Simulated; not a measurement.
## Te2Mo monolayer (1T): optical mode 5 Eu to Au single part against strain, fitted and tested on a withheld row

System: Te2Mo monolayer (1T), 1 Mo and 2 Te in the cell. From the study “Te2Mo monolayer (1T) under uniaxial strain along the armchair direction, normal to a, with the width clamped”.

Method: DFT PBEsol, scalar-relativistic, plane waves, PAW; PAW set soft_1. Settings shared by all rows: cutoff 420 eV. The width is clamped, so the contraction across the strain that a free sheet shows is left out. These are harmonic frequencies at zero temperature: anharmonic shifts, linewidths and thermal expansion are left out. Spin-orbit coupling is left out, which can matter for the heavy elements here. The starting cell was built on a prototype and not taken from a measurement. The PAW files were made for PBE; the program adapts parts of them to the functional of the run, but their partial waves stay those of PBE, an approximation that was not tested in this session. Only the zone centre was solved, so an instability at another wavevector cannot show here.

Optical modes are counted from below at rest and tracked from member to member by their patterns, and modes that stay within 0.3 cm⁻¹ of each other stand once; the cell is clamped and the atoms are relaxed; all runs use 15×15×1 k points and Methfessel-Paxton smearing of 0.2 eV.

Computed values, one withheld:

```csv
strain (%),optical mode 5 Eu to Au single part (cm⁻¹)
-3,180.95
-2,181.05
-1,180.92
0,180.71
1,180.37
2,179.87
3,?
4,178.47
5,177.59
```

Choose a law, fit it, and give the withheld optical mode 5 Eu to Au single part (strain = 3 %).

**Law.** A mode that keeps its pattern shifts smoothly with strain, linearly at first; a cubic holds the slope and its change. In symbols, ω = c0 + c1 x + c2 x² + c3 x³, x in %, with optical mode 5 Eu to Au single part in cm⁻¹.

**Fit.** Least squares on 8 rows gives c0 = 180.72, c1 = -0.29082, c2 = -0.069103 and c3 = 3.9801e-4.

```csv
strain (%),computed,fit,computed − fit
-3,180.95,180.960,-0.010
-2,181.05,181.022,0.028
-1,180.92,180.941,-0.021
0,180.71,180.720,-0.010
1,180.37,180.360,0.010
2,179.87,179.865,0.005
4,178.47,178.477,-0.007
5,177.59,177.588,0.002
```

At zero strain the mode shifts by -0.291 cm⁻¹, or -0.161 %, for each percent of strain.

**Prediction.** At strain = 3 % the law predicts 179.236 cm⁻¹. The computed value is 179.24 cm⁻¹, within one unit of its last digit of the prediction. The row lies between fitted rows, so this is an interpolation. The miss is of the size of the rounding of the printed values.

Wall times in the study that this comes from, which may hold more runs than are used here (PBEsol, Te2Mo, 3 atoms, cutoff 420 eV), all on 4 threads of Arm Neoverse V1, shared host:

| run | k-mesh | runs | wall time |
| --- | --- | --- | --- |
| cell relaxation | 6×6×1 | 1 | 8.9 s |
| cell relaxation | 15×15×1 | 2 | 23 to 25 s each |
| DFPT phonons | 15×15×1 | 9 | 2.1 to 2.8 min each |
| relaxation of atoms | 15×15×1 | 8 | 41 to 50 s each |

[Logs are printed without paths, hosts, clocks, repeated set-up lines and the standing remarks that a program may print on its own settings, such as how far it seeks lower states.]

[Hosts, paths, dates, database ids (printed as entryN), source tags and the programs' standing remarks are cut or masked in the printed files.]
